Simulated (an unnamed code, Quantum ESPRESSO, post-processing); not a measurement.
# Ballistic transmission: 1 layers of LiF(001) between Ag(100) leads, part 4 of 4

How well does the junction conduct in the ballistic limit? It is: 1 layers of LiF(001) between Ag(100) leads.

Quantum ESPRESSO 7.5; plane-wave DFT, PBEsol, GBRV ultrasoft pseudopotentials; cross-check by the unnamed code with PAW datasets.

So far. Step 3 (The open system): At no point does T exceed the number of channels. Step 5 (Transmission with pwcond.x, with nenergy = 1): The message: “do_cond (5010): reading inputcond namelist”. nenergy belongs to no namelist of pwcond.x: the number of energies follows the k points. The line has to go.

## Step 6: Cross-check with the unnamed code

As a check, the same structure is run in the unnamed code.

Level of this step: plane-wave DFT, PBEsol, unnamed-code PAW (unnamed code).

Contents of input.yaml:

```yaml
crystal:
  lattice:
    - [2.9344931419, 0.0, 0.0]
    - [0.0, 2.9344931419, 0.0]
    - [0.0, 0.0, 38.4]
  atoms:
    - { symbol: Ag, position: [0.0, 0.0, 0.0] }
    - { symbol: Ag, position: [0.5, 0.5, 0.0540364583] }
    - { symbol: Ag, position: [0.0, 0.0, 0.1080729167] }
    - { symbol: Ag, position: [0.5, 0.5, 0.162109375] }
    - { symbol: Ag, position: [0.0, 0.0, 0.2161458333] }
    - { symbol: Ag, position: [0.5, 0.5, 0.2701822917] }
    - { symbol: Ag, position: [0.0, 0.0, 0.32421875] }
    - { symbol: Ag, position: [0.5, 0.5, 0.3782552083] }
    - { symbol: F, position: [0.5, 0.5, 0.4459635417] }
    - { symbol: Li, position: [0.0, 0.0, 0.4459635417] }
    - { symbol: Ag, position: [0.5, 0.5, 0.513671875] }
    - { symbol: Ag, position: [0.0, 0.0, 0.5677083333] }
    - { symbol: Ag, position: [0.5, 0.5, 0.6217447917] }
    - { symbol: Ag, position: [0.0, 0.0, 0.67578125] }
    - { symbol: Ag, position: [0.5, 0.5, 0.7298177083] }
    - { symbol: Ag, position: [0.0, 0.0, 0.7838541667] }
    - { symbol: Ag, position: [0.5, 0.5, 0.837890625] }
    - { symbol: Ag, position: [0.0, 0.0, 0.8919270833] }
    - { symbol: Ag, position: [0.5, 0.5, 0.9459635417] }
kpoints:
  mp_grid: { grid: [8, 8, 1] }
hamiltonian:
  xc: pbesol
scf:
  occupations: { method: fermi_dirac, width: 0.1 }
  convergence: { dr2_threshold: 1.0e-08 }
output:
  transmission: { leads: [[0, 2]], e_range: [-0.4, 0.4], de: 0.4, kmesh: [12, 12] }
  write_potential: true
  write_density: true
  volumetric_format: npy
  elf: true
```

Run with:

```sh
$ dft run input.yaml --threads 4 --pin off --max-ram 8192MiB --backend cpu --events-out ev --progress --plain --runs-dir out
```

Numbers of over 12 decimals in the logs are rounded to 6 here.

The program printed:

```text
Engine: dft, aarch64-unknown-linux-gnu
Pseudopotentials: kind: paw
Pseudopotential: Ag, paw, valence charge 19, recommended cutoff 420 eV (normal), Ag.paw
Pseudopotential: F, paw, valence charge 7, recommended cutoff 420 eV (normal), F.paw
Pseudopotential: Li, paw, valence charge 3, recommended cutoff 420 eV (normal), Li.paw
Functional definition: PBEsol
  exchange = pbesol_x
  correlation = pbesol_c
Crystal: 19 atoms, lattice volume = 330.672 Å³
Basis set: ecut = 420 eV, 6357 PW (Γ)
Bands: 200, of which v1, the nominal top of the filled ones, is band 167 counted from 1 (166 counted from 0)
Symmetry: 16 space group operations
Space group: P4/mmm (ITA 123), of the structure as read, at distance tolerance 6.9e-5 Å
k-points: 15 of 64
Non-local potential: Ag, projectors of the file, l = 0: 3, l = 1: 2, l = 2: 2, l = 3: 1
Non-local potential: F, projectors of the file, l = 0: 2, l = 1: 2, l = 2: 1
Non-local potential: Li, projectors of the file, l = 0: 3, l = 1: 2, l = 2: 1
PAW form: soft (Blöchl's): semilocal exchange-correlation on the pseudo side does not see the compensation charge
PAW frozen core: Ag, regenerated for the run's functional, and the local potential with it (the file was generated under x = pbe(κ = 0.804, μ = 0.219515), c = pbe(β = 0.066725))
PAW frozen core: F, regenerated for the run's functional, and the local potential with it (the file was generated under x = pbe(κ = 0.804, μ = 0.219515), c = pbe(β = 0.066725))
PAW one-centre angular grid: Ag, 590 points (default); XC on 64 Gauss nodes
PAW one-centre angular grid: F, 110 points (default); XC on 64 Gauss nodes
PAW one-centre angular grid: Li, 110 points (default); XC on 64 Gauss nodes
Initial density: superposition of atomic densities (neutral atoms: chi_scale 0, normalization atom), corrected by the library's trained network
Initial wavefunctions: pseudopotential atomic-orbital guess
Functional: x = pbesol(κ = 0.804, μ = 0.123457), c = pbesol(β = 0.046)
SCF iter   1: F=—  HF=-128882.917579 eV  |F-HF|=—  |Δ(HF+E_count)|=         —  Δρ=1.01e-2  dr2=2.85e0  ethr=1.77e-3  ⟨swp⟩=4.6  Hψ=8985  notcnv=0  defer=162
preconditioner: auto → LDOS  [metal: Δε(μ)=0.031 eV  Ē_g=10.452 eV  σ=0.100 eV  W_gap=0.08  n_scr=116 (ndim 8)  ℏωp=28.5 eV  f_vac=0.023  D(μ)=4.92/eV (n_scr^D=20)  β→1.0]
SCF iter   2: F=—  HF=-128882.987640 eV  |F-HF|=—  |Δ(HF+E_count)|=   7.01e-2  Δρ=1.53e-2  dr2=6.28e-1  ethr=8.55e-4  ⟨swp⟩=2.1  Hψ=4849  notcnv=0  defer=291
SCF iter   3: F=—  HF=-128882.812245 eV  |F-HF|=—  |Δ(HF+E_count)|=   1.75e-1  Δρ=3.88e-3  dr2=3.98e-2  ethr=1.89e-4  ⟨swp⟩=2.1  Hψ=4389  notcnv=0  defer=286
SCF iter   4: F=—  HF=-128882.800692 eV  |F-HF|=—  |Δ(HF+E_count)|=   1.16e-2  Δρ=3.00e-4  dr2=5.75e-4  ethr=1.20e-5  ⟨swp⟩=2.0  Hψ=4155  notcnv=0  defer=286
SCF iter   5: F=—  HF=-128882.800634 eV  |F-HF|=—  |Δ(HF+E_count)|=   5.80e-5  Δρ=8.04e-5  dr2=2.24e-5  ethr=1.73e-7  ⟨swp⟩=2.0  Hψ=5155  notcnv=0  defer=271
SCF iter   6: F=—  HF=-128882.800272 eV  |F-HF|=—  |Δ(HF+E_count)|=   3.62e-4  Δρ=3.24e-5  dr2=3.04e-6  ethr=6.73e-9  ⟨swp⟩=2.1  Hψ=4268  notcnv=0  defer=258
SCF iter   7: F=—  HF=-128882.800272 eV  |F-HF|=—  |Δ(HF+E_count)|=   2.25e-8  Δρ=1.01e-5  dr2=4.66e-7  ethr=9.14e-10  ⟨swp⟩=2.0  Hψ=4986  notcnv=0  defer=258
SCF iter   8: F=—  HF=-128882.800272 eV  |F-HF|=—  |Δ(HF+E_count)|=   5.73e-8  Δρ=2.29e-6  dr2=2.27e-8  ethr=1.40e-10  ⟨swp⟩=2.1  Hψ=4517  notcnv=0  defer=258
SCF iter   9: F=-128882.800272 eV  HF=-128882.800272 eV  |F-HF|=9.02e-10  |Δ(HF+E_count)|=   6.32e-9  Δρ=9.29e-7  dr2=2.81e-9  ethr=3.00e-12  ⟨swp⟩=8.5  Hψ=10049  notcnv=0
SCF 1 converged in 9 iterations: F = -128882.800272 eV  dr2 = 2.81e-9
  greatest PAW one-centre occupation: 1.001 electrons in one spin orbital (limit 2), on the Ag atom at site 12 (counted from 0), in its partial waves of l = 0
transmission: 144 of 1372 steps passed
transmission: 282 of 1372 steps passed
[...]
transmission: 1372 of 1372 steps passed
SCF converged after 9 iterations
Free energy (F): -128882.800272 eV
Harris-Foulkes:  -128882.800272 eV  (|F-HF|=9.02e-10)
Internal energy: -128882.634575 eV  (E = F + TS)
E sigma→0 (E₀):  -128882.717423 eV
Entropy (-TS):   -0.165697 eV (-8.721 meV/atom)
Fermi energy:    14.984780 eV
--- Per-component energies (eV) ---
  E_band       = -4696.128541
  E_kinetic    = 9178.124190
  E_local      = -59204.632254  (includes V_loc(G=0)·N_el)
  E_nonlocal   = 1448.099157
  E_hartree    = 27520.989048
  E_xc         = -3202.575805
  E_vxc        = -4086.882109  (∫ρ·V_xc dr)
  E_paw        = -65403.423517  (= ΣΔE_a)
  E_vpaw       = -7072.819870  (= ΣTr[D̂ρ^β])
  E_aug_tail   = 0.007274  (compensation charges beyond the density's cutoff)
  E_ewald      = -39224.751674
  E_core_change = 5.529007  (= ΣΔE_core)
  E_smearing   = -0.165697  (= −TS)
  E_closure    = 0.000000  (closes the sum)
  Σ components = -128882.800272   (vs F -128882.800272, Δ=0.00e0)
--- Band table (eV; the first three rows and the last of 15) ---
  k-point 0: bands = [... 163 lower, 12.1628, 12.2472, 12.2472, 12.2952, 12.2952, 12.2964, 13.1949, 13.6121, ... 29 higher]
  k-point 1: bands = [... 163 lower, 12.1769, 12.2109, 12.2330, 12.2423, 12.6534, 12.9676, 13.8236, 14.2439, ... 29 higher]
  k-point 2: bands = [... 163 lower, 12.1652, 12.1668, 12.4275, 12.7783, 13.5283, 13.9902, 14.8917, 15.4209, ... 29 higher]
  k-point 14: bands = [... 163 lower, 17.2164, 17.6249, 17.6249, 18.1483, 18.1483, 18.6755, 18.6755, 19.3064, ... 29 higher]
--- Transmission ---
  basis      : 69 plane waves across, 49 finite elements along
  points     : 28, standing for a mesh of 12 x 12
  energies   : 3 from -0.400000 to 0.400000 eV about the Fermi level, 0.400000 eV apart; the leads are filled to 0.000000 eV, and channels, transmission and decay are at 0.000000 eV
  crystal 0  : Ag2, at the sites [0, 2], period 4.1500 Å, over 35.27 Å; its Hamiltonian steps by up to 5.4 meV
    offset         : up to 0.0000 Å between an atom of the period and one for which it stands
    channels       : 9.236111e-1 a spin
    conductance    : none, the energies end too early or step too widely for 300 K: set another output.transmission.e_range or a lower de, or, where they end at an eighth of basis.ecutwfc, a higher one
    slowest decay  : 0.0903 /Å at (0.4167, 0.4167)
  junction   : crystal 0 to crystal 0, -1.74 to 32.51 Å
    transmission   : 9.447442e-2 a spin
    conductance    : none, the energies end too early or step too widely for 300 K: set another output.transmission.e_range or a lower de, or, where they end at an eighth of basis.ecutwfc, a higher one
```

The job ended after 34 s (4 threads of Arm Neoverse V1, shared host; peak memory 1.8 GiB; 2 min of CPU time).

Read from the output:

* free energy: -128882.8003 eV
* energy at zero smearing: -128882.7174 eV
* smearing term TS: 0.1657 eV
* Fermi energy: 14.98 eV
* symmetry operations: 16
* transmission at the Fermi level, one spin: 0.09447
* step of the lead's Hamiltonian over a period: 5.4 meV

Per spin; mean over the k mesh across the current. Table of transmission, zone mean by energy, zero at the Fermi level:

| energy (eV) | transmission, zone mean |
| --- | --- |
| -0.400 | 0.0865 |
| 0.000 | 0.0945 |
| 0.400 | 0.101 |

Per spin; mean over the k mesh across the current. Table of open channels, zone mean by energy, zero at the Fermi level:

| energy (eV) | open channels, zone mean |
| --- | --- |
| -0.400 | 0.896 |
| 0.000 | 0.924 |
| 0.400 | 0.951 |

Valence density in the ca plane at fractional y = 0.500, with atoms of Ag and F within 0.2 Å of it. It is the smooth field of the valence electrons, not physical close to the nuclei.

Ten steps, logarithmic in the rise over the least value, from '0' (0 e/Å³) to '9' (18 e/Å³), each cell a mean:
```
11111112111111111121100000000001121111111111
00011245421000012454310023310013553210001124
00012588741000014788521246641136886310000257
00012699852000015899731268852147998410001269
00012689852000014899631258752137997410001258
00011467631000013576410134421024675210000136
11111123211111111233100011100012332111111112
11110111110111101111000000000001111111111011
```
Columns run along c (16.0 Å, from fractional 0.20 to 0.62 of the cell), rows up along a (2.9 Å). Atoms in or near the plane, at fractional coordinates: Ag at (0.27, 0.50), Ag at (0.38, 0.50), F at (0.45, 0.50), Ag at (0.51, 0.50).

Electrostatic potential energy in the ca plane at fractional y = 0.500, with atoms of Ag and F within 0.2 Å of it. With pseudopotentials it is smooth inside the atoms' cores, unlike the true potential.

Ten even steps from '0' (-27 eV) to '9' (19 eV), each cell a mean:
```
99999988999999999988999999999999889999999999
99999754689999998645799999999987556899999985
99998411258999996211489962279973113799999852
99997300148999985100279930049962001599999830
99998300148999995100379940059962002699999841
99998632479999997423589986699985335899999963
99999877899999999877899999999998778999999997
99999999999999999999999999999999999999999999
```
Columns run along c (16.0 Å, from fractional 0.20 to 0.62 of the cell; values clipped at the 3rd and 97th percentile), rows up along a (2.9 Å). Atoms in or near the plane, at fractional coordinates: Ag at (0.27, 0.50), Ag at (0.38, 0.50), F at (0.45, 0.50), Ag at (0.51, 0.50).

The unnamed code finds T = 0.0945 against pwcond's 0.0947.

## Step 7: All levels side by side

All levels:

| step | T at the Fermi level (per spin) | conductance (G0) | r.m.s. T(E) from the first | CPU time of the step (s) | peak memory (GiB) |
| --- | --- | --- | --- | --- | --- |
| unnamed code | 0.09447 | - | 0 | 122.8 | 1.845 |
| pwcond | 0.09466 | 0.09466 | 0.001386 | - | - |
| pwcond, changed setting | 0.09513 | 0.09513 | 0.001056 | - | - |

Per spin; mean over the k mesh across the current. Transmission, zone mean against energy, zero at the Fermi level:

| energy (eV) | unnamed code | pwcond | pwcond, changed setting |
| --- | --- | --- | --- |
| -0.400 | 0.0865 | 0.0888 | 0.0872 |
| 0.000 | 0.0945 | 0.0947 | 0.0951 |
| 0.400 | 0.101 | 0.101 | 0.102 |

## Step 8: The arithmetic

The Landauer sum over the mesh, Σ w T = 0.0556 × 0.271 + 0.0278 × 0.423 + 0.0278 × 0.374 + … = 0.09466.

G = 0.0947 × 77.48 µS = 7.33 µS a cell. Times the area of 8.611 Å², the resistance-area product is A/G = 11.7 fΩ m², the leads' contact resistance included.

Free electrons at 1 an atom (4 atoms in 71.5 Å³) have k_F = 1.183 1/Å and offer A k_F²/4π = 0.96 channels per spin; the lead has 0.92 on this mesh.

## Step 9: Results

```yaml
conductance_from_t_at_the_fermi_level_a_cell: 0.0947 G₀
conductance_per_area: 85.2 S/μm²
lead_channels_per_spin: 0.92
the_same_conductance_by_dft: 0.0945 G₀
```

**Reading.** The junction conducts 0.0947 G₀ a cell at the Fermi level (PBEsol, GBRV ultrasoft). At the Fermi level the junction passes 10 % of what the leads offer. At the Fermi level pwcond and the unnamed code differ by 0.20 %, a close match. Points with over 2.5 times the mean carry 51 % of T, so the mean leans on few points, and the mesh was not tested. Over -0.4 to 0.4 eV, T lies between 0.089 and 0.10 per spin. The geometry is as built, not relaxed, and the leads are short. A semilocal barrier gap is too small, so real barriers mostly pass less.

[Logs are printed without paths, hosts, clocks, repeated set-up lines and the standing remarks that a program may print on its own settings, such as how far it seeks lower states.]

[Hosts, paths, dates, database ids (printed as entryN), source tags and the programs' standing remarks are cut or masked in the printed files.]

[Maps of the electrostatic potential energy from the unnamed code leave out the sawtooth potential of an applied field or a dipole correction, so their vacuum need not be flat; planar profiles and work functions include it.]
